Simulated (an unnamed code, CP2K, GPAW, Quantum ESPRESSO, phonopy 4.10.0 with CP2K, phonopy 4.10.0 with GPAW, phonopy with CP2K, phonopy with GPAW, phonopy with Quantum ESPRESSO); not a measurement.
# CaInH3 (Pm-3m): zone-centre modes from displaced atoms, part 2 of 2

Is this structure of CaInH3 (Pm-3m) stable at the zone centre, and do the programs agree?

Quantum ESPRESSO 7.5; DFT PBE, scalar-relativistic, plane waves, SSSP efficiency pseudopotentials (first level; the others are named where they enter).

So far, highest optical zone-centre mode (no LO-TO term) (cm⁻¹): step 5 (from forces to phonons, Quantum ESPRESSO PBE (own cell)) 1261; step 8 (force constants by phonopy, GPAW PBE (own cell)) 1258; step 11 (force constants by phonopy, GPAW PBE szp(dzp)) 1290.

The structure was built from a prototype and need not be the compound's stable phase.

## (12) The two compared: Quantum ESPRESSO PBE SSSP efficiency 45 (own cell) and GPAW PBE szp(dzp)

Numbers from this step:

| Quantity | Value |
| --- | --- |
| root-mean-square difference | 148.2 cm⁻¹ |
| largest difference | 294.1 cm⁻¹ |

Optical modes, paired by symmetry label. Frequencies side by side, by row:

```
q (reciprocal lattice)  mode  Quantum ESPRESSO PBE SSSP efficiency 45 (own cell) (cm⁻¹)  GPAW PBE szp(dzp) (cm⁻¹)
                 0 0 0     1                                                       -376                    -353.6
                 0 0 0     2                                                       -376                    -353.6
                 0 0 0     3                                                       -376                    -353.6
                 0 0 0     4                                                     -192.9                     101.2
                 0 0 0     5                                                     -192.9                     101.2
                 0 0 0     6                                                     -192.9                     101.2
                 0 0 0    10                                                      129.8                     135.3
                 0 0 0    11                                                      129.8                     135.3
                 0 0 0    12                                                      129.8                     135.3
                 0 0 0    13                                                       1261                      1290
                 0 0 0    14                                                       1261                      1290
                 0 0 0    15                                                       1261                      1290
```

The largest difference on the solved modes is 294.1 cm⁻¹, 23 % of the first level's highest frequency, on a mode that goes from 193i to 101 cm⁻¹.

## (13) Displaced cells, CP2K GFN1-xTB

Extended tight binding keeps a minimal basis and fitted matrix elements, to save cost against DFT; its parameters were fitted to molecules.

This step: GFN1-xTB tight binding, periodic (CP2K 2026.2).

Input file forces.py:

```python
import os
import numpy as np
from ase.io import read, write
from ase.calculators.cp2k import CP2K
from glob import glob

INP = '''&FORCE_EVAL
 &DFT
  &QS
   METHOD xTB
   EPS_DEFAULT 1E-12
   &XTB
    GFN_TYPE 1
    DO_EWALD T
    CHECK_ATOMIC_CHARGES F
   &END
  &END
  &POISSON
   &EWALD
    EWALD_TYPE SPME
    ALPHA 1.0
    GMAX 75
   &END
  &END
  &KPOINTS
   SCHEME MONKHORST-PACK 6 6 6
   GAMMA_CENTERED T
  &END
  &SCF
   EPS_SCF 1E-6
   SCF_GUESS ATOMIC
   ADDED_MOS 10
   &DIAGONALIZATION
   &END
   &MIXING
    METHOD BROYDEN_MIXING
    ALPHA 0.2
    NBUFFER 10
   &END
   &SMEAR
    METHOD FERMI_DIRAC
    ELECTRONIC_TEMPERATURE 300
   &END
  &END
 &END
&END'''

def calculator(label):
    return CP2K(command='mpirun -n 4 cp2k.psmp -s', label=label, xc=None, basis_set=None, basis_set_file=None, potential_file=None,
                pseudo_potential=None, cutoff=None, max_scf=200, poisson_solver=None, stress_tensor=False, print_level='MEDIUM', inp=INP)

forces = []
for name in sorted(glob('POSCAR-*')):
    atoms = read(name, format='vasp')
    atoms.calc = calculator(name.replace('POSCAR', 'disp'))
    forces.append(atoms.get_forces())
    print(name, 'energy', round(atoms.get_potential_energy(), 6), 'eV  largest force', round(float(abs(forces[-1]).max()), 5), 'eV/A', flush=True)
    atoms.calc.close()
np.save('forces.npy', np.array(forces))
```

Input file POSCAR:

```
In Ca H 
 1.0000000000000000
     4.3628636999999983    0.0000000000000000    0.0000000000000000
     0.0000000000000000    4.3628636999999983    0.0000000000000000
     0.0000000000000000    0.0000000000000000    4.3628636999999983
 In  Ca  H  
   1   1   3
Direct
  0.0000000000000000  0.0000000000000000  0.0000000000000000
  0.4999999999999999  0.4999999999999999  0.4999999999999999
  0.4999999999999999  0.4999999999999999  0.0000000000000000
  0.4999999999999999  0.0000000000000000  0.4999999999999999
  0.0000000000000000  0.4999999999999999  0.4999999999999999
```

Input file displace.py:

```python
import phonopy
from phonopy.interface.calculator import read_crystal_structure, write_supercells_with_displacements

cell, info = read_crystal_structure('POSCAR', interface_mode='vasp')
ph = phonopy.Phonopy(cell, supercell_matrix=[1, 1, 1], primitive_matrix='P')
ph.generate_displacements(distance=0.03)
write_supercells_with_displacements('vasp', ph.supercell, ph.supercells_with_displacements)
ph.save('phonopy_disp.yaml')
print(len(ph.supercells_with_displacements), 'displaced supercells of', len(ph.supercell), 'atoms')
```

On the command line:

```bash
python displace.py
python forces.py
```

Hardware: 4 MPI ranks of Arm Neoverse V1, shared host.

Worked out from the results:

```yaml
net_force_left_over_by_displaced_cell: 0, 0, 0 eV/Å
```

The largest force components lie between 0.020 and 0.047 eV/Å.

## (14) Force constants by phonopy, CP2K GFN1-xTB

Input file phonons.py:

```python
import numpy as np
import phonopy

ph = phonopy.load('phonopy_disp.yaml', produce_fc=False, is_nac=False)
f = np.load('forces.npy')
ph.forces = f - f.mean(axis=1, keepdims=True)
ph.produce_force_constants()
ph.symmetrize_force_constants()
ph.run_qpoints([[0, 0, 0]])
print('THz', np.round(ph.qpoints.frequencies[0], 3))
ph.set_irreps([0, 0, 0], degeneracy_tolerance=0.05)
ph.show_irreps()
```

On the command line:

```bash
python phonons.py
```

Worked out from the results:

- highest optical zone-centre mode (no LO-TO term): 816.6 cm⁻¹
- lowest optical zone-centre mode: 28.96 cm⁻¹

No LO-TO term; unit eigenvectors of the mass-weighted matrix. The modes at Γ (shares of kinetic energy by element, %):

```
mode  frequency (cm⁻¹)  symmetry  In %  Ca %  H %
   1               0.0       T1u    73    25    2
   2               0.0       T1u    73    25    2
   3               0.0       T1u    73    25    2
   4              29.0       T1u    24    74    2
   5              29.0       T1u    24    74    2
   6              29.0       T1u    24    74    2
   7             229.7       T1u     3     0   96
   8             229.7       T1u     3     0   96
   9             229.7       T1u     3     0   96
  10             380.8       T2u     0     0  100
  11             380.8       T2u     0     0  100
  12             380.8       T2u     0     0  100
  13             816.6       T1u     0     0  100
  14             816.6       T1u     0     0  100
  15             816.6       T1u     0     0  100
```

Displacements in mode 6 (29.0 cm⁻¹), the largest set to 1:
```
In1 -0.01 -0.11 -0.34
Ca2  0.02  0.31  1.00
H3  -0.01 -0.23 -0.11
H4  -0.01 -0.04 -0.73
H5   0.00 -0.23 -0.73
```

Displacements in mode 10 (380.8 cm⁻¹), the largest set to 1:
```
In1  0.00  0.00  0.00
Ca2  0.00  0.00  0.00
H3   1.00 -0.01  0.00
H4  -1.00  0.00  0.00
H5   0.00  0.01  0.00
```

The highest optical mode goes from 1261 cm⁻¹ in the first level to 817 cm⁻¹ in the same cell, which was relaxed with PBE and not with GFN1-xTB. The imaginary modes of the first level are gone.

## (15) The two compared: Quantum ESPRESSO PBE SSSP efficiency 45 (own cell) and CP2K GFN1-xTB

Worked out from the results:

```yaml
root_mean_square_difference: 418.6 cm⁻¹
largest_difference: 573.7 cm⁻¹
```

Optical modes, paired by symmetry label. Frequencies side by side, by row:

```
q (reciprocal lattice)  mode  Quantum ESPRESSO PBE SSSP efficiency 45 (own cell) (cm⁻¹)  CP2K GFN1-xTB (cm⁻¹)
                 0 0 0     1                                                       -376                 28.96
                 0 0 0     2                                                       -376                 28.96
                 0 0 0     3                                                       -376                 28.96
                 0 0 0     4                                                     -192.9                 380.8
                 0 0 0     5                                                     -192.9                 380.8
                 0 0 0     6                                                     -192.9                 380.8
                 0 0 0    10                                                      129.8                 229.7
                 0 0 0    11                                                      129.8                 229.7
                 0 0 0    12                                                      129.8                 229.7
                 0 0 0    13                                                       1261                 816.6
                 0 0 0    14                                                       1261                 816.6
                 0 0 0    15                                                       1261                 816.6
```

The largest difference on the solved modes is 573.7 cm⁻¹, 45 % of the first level's highest frequency, on a mode that goes from 193i to 381 cm⁻¹.

## (16) Displaced cells: too few iterations

One setting is spoiled on purpose, to see what the program and the frequencies make of it.

forces.py: that of step 13 with these lines changed.

```diff
@@ -49,3 +49,3 @@
     return CP2K(command='mpirun -n 4 cp2k.psmp -s', label=label, xc=None, basis_set=None, basis_set_file=None, potential_file=None,
-                pseudo_potential=None, cutoff=None, max_scf=200, poisson_solver=None, stress_tensor=False, print_level='MEDIUM', inp=INP)
+                pseudo_potential=None, cutoff=None, max_scf=4, poisson_solver=None, stress_tensor=False, print_level='MEDIUM', inp=INP)
```

POSCAR is that of step 13.

displace.py is that of step 13.

On the command line:

```bash
python displace.py
python forces.py
```

The run stopped without converging: “AssertionError SCF run NOT converged”.

The fault: too few iterations.

The loop was cut before its tolerance; more steps or better mixing are needed.

## (17) The ladder

Results are set side by side.

Optical modes at the zone centre, no LO-TO term. Levels:

```
                                             level  volume (Å³/atom)  highest (cm⁻¹)  median (cm⁻¹)  lowest optical (cm⁻¹)  imaginary modes
Quantum ESPRESSO PBE SSSP efficiency 45 (own cell)             16.61            1261          -31.5                   -376                6
                           GPAW PBE 650 (own cell)             16.71            1258          -32.7                 -377.1                6
                                 GPAW PBE szp(dzp)             16.61            1290          118.2                 -353.6                3
                                     CP2K GFN1-xTB             16.61           816.6          305.2                     29                0
```

The highest mode spans 816.6 to 1289.8 cm⁻¹ over the rows.

## (18) Outcome

```yaml
space_group_after_relaxation: Pm-3m
highest_and_lowest_optical_mode_quantum_espresso_pbe_sssp_efficiency_45_own_cell: 1261 and -376 cm⁻¹
highest_and_lowest_optical_mode_gpaw_pbe_650_own_cell: 1258 and -377 cm⁻¹
highest_and_lowest_optical_mode_gpaw_pbe_szp_dzp: 1290 and -354 cm⁻¹
highest_and_lowest_optical_mode_cp2k_gfn1_xtb: 817 and 29 cm⁻¹
highest_optical_zone_centre_mode_no_lo_to_term_first_level: 1261 cm⁻¹
```

In words: With Quantum ESPRESSO PBE the optical modes of CaInH3 at the zone centre run from 376i to 1261 cm⁻¹, so the structure is a saddle point at this level. Without the LO-TO term the highest polar mode is the transverse one. In the first level's cell, GPAW PBE szp(dzp) misses Quantum ESPRESSO PBE SSSP efficiency 45 by 12 %, and CP2K GFN1-xTB, the farthest, misses it by 33 % of its highest frequency (root mean square). Each in its own relaxed cell, GPAW PBE 650 misses Quantum ESPRESSO PBE SSSP efficiency 45 by 0.18 % of its highest frequency (root mean square). Of the further levels GPAW PBE 650 (own cell) and GPAW PBE szp(dzp) stand closest, 12 % apart by the same measure. Imaginary modes count as negative numbers here; near zero a small change of the force constants moves a frequency far, so these shares overstate differences in soft modes and another measure could rank the levels otherwise. The forces of GPAW PBE szp(dzp) don't sum to zero, a ripple of the grid, which takes part in the differences above. Only Quantum ESPRESSO PBE SSSP efficiency 45 (own cell), GPAW PBE 650 (own cell) and GPAW PBE szp(dzp) have imaginary modes at the zone centre. No LO-TO term was added to the displaced-cell results, so polar modes near Γ lack their splitting. Fitted and semiempirical models are trusted only near the systems that they were fitted to. These are harmonic frequencies at zero temperature: anharmonic shifts and linewidths and thermal expansion are left out. The structure is a hypothetical one, built on a prototype.

[Host names and launcher messages were left out of these logs when they were recorded.]

[Logs are printed without paths, hosts, clocks, repeated set-up lines and the standing remarks that a program may print on its own settings, such as how far it seeks lower states.]

[Hosts, paths, dates, database ids (printed as entryN), source tags and the programs' standing remarks are cut or masked in the printed files.]
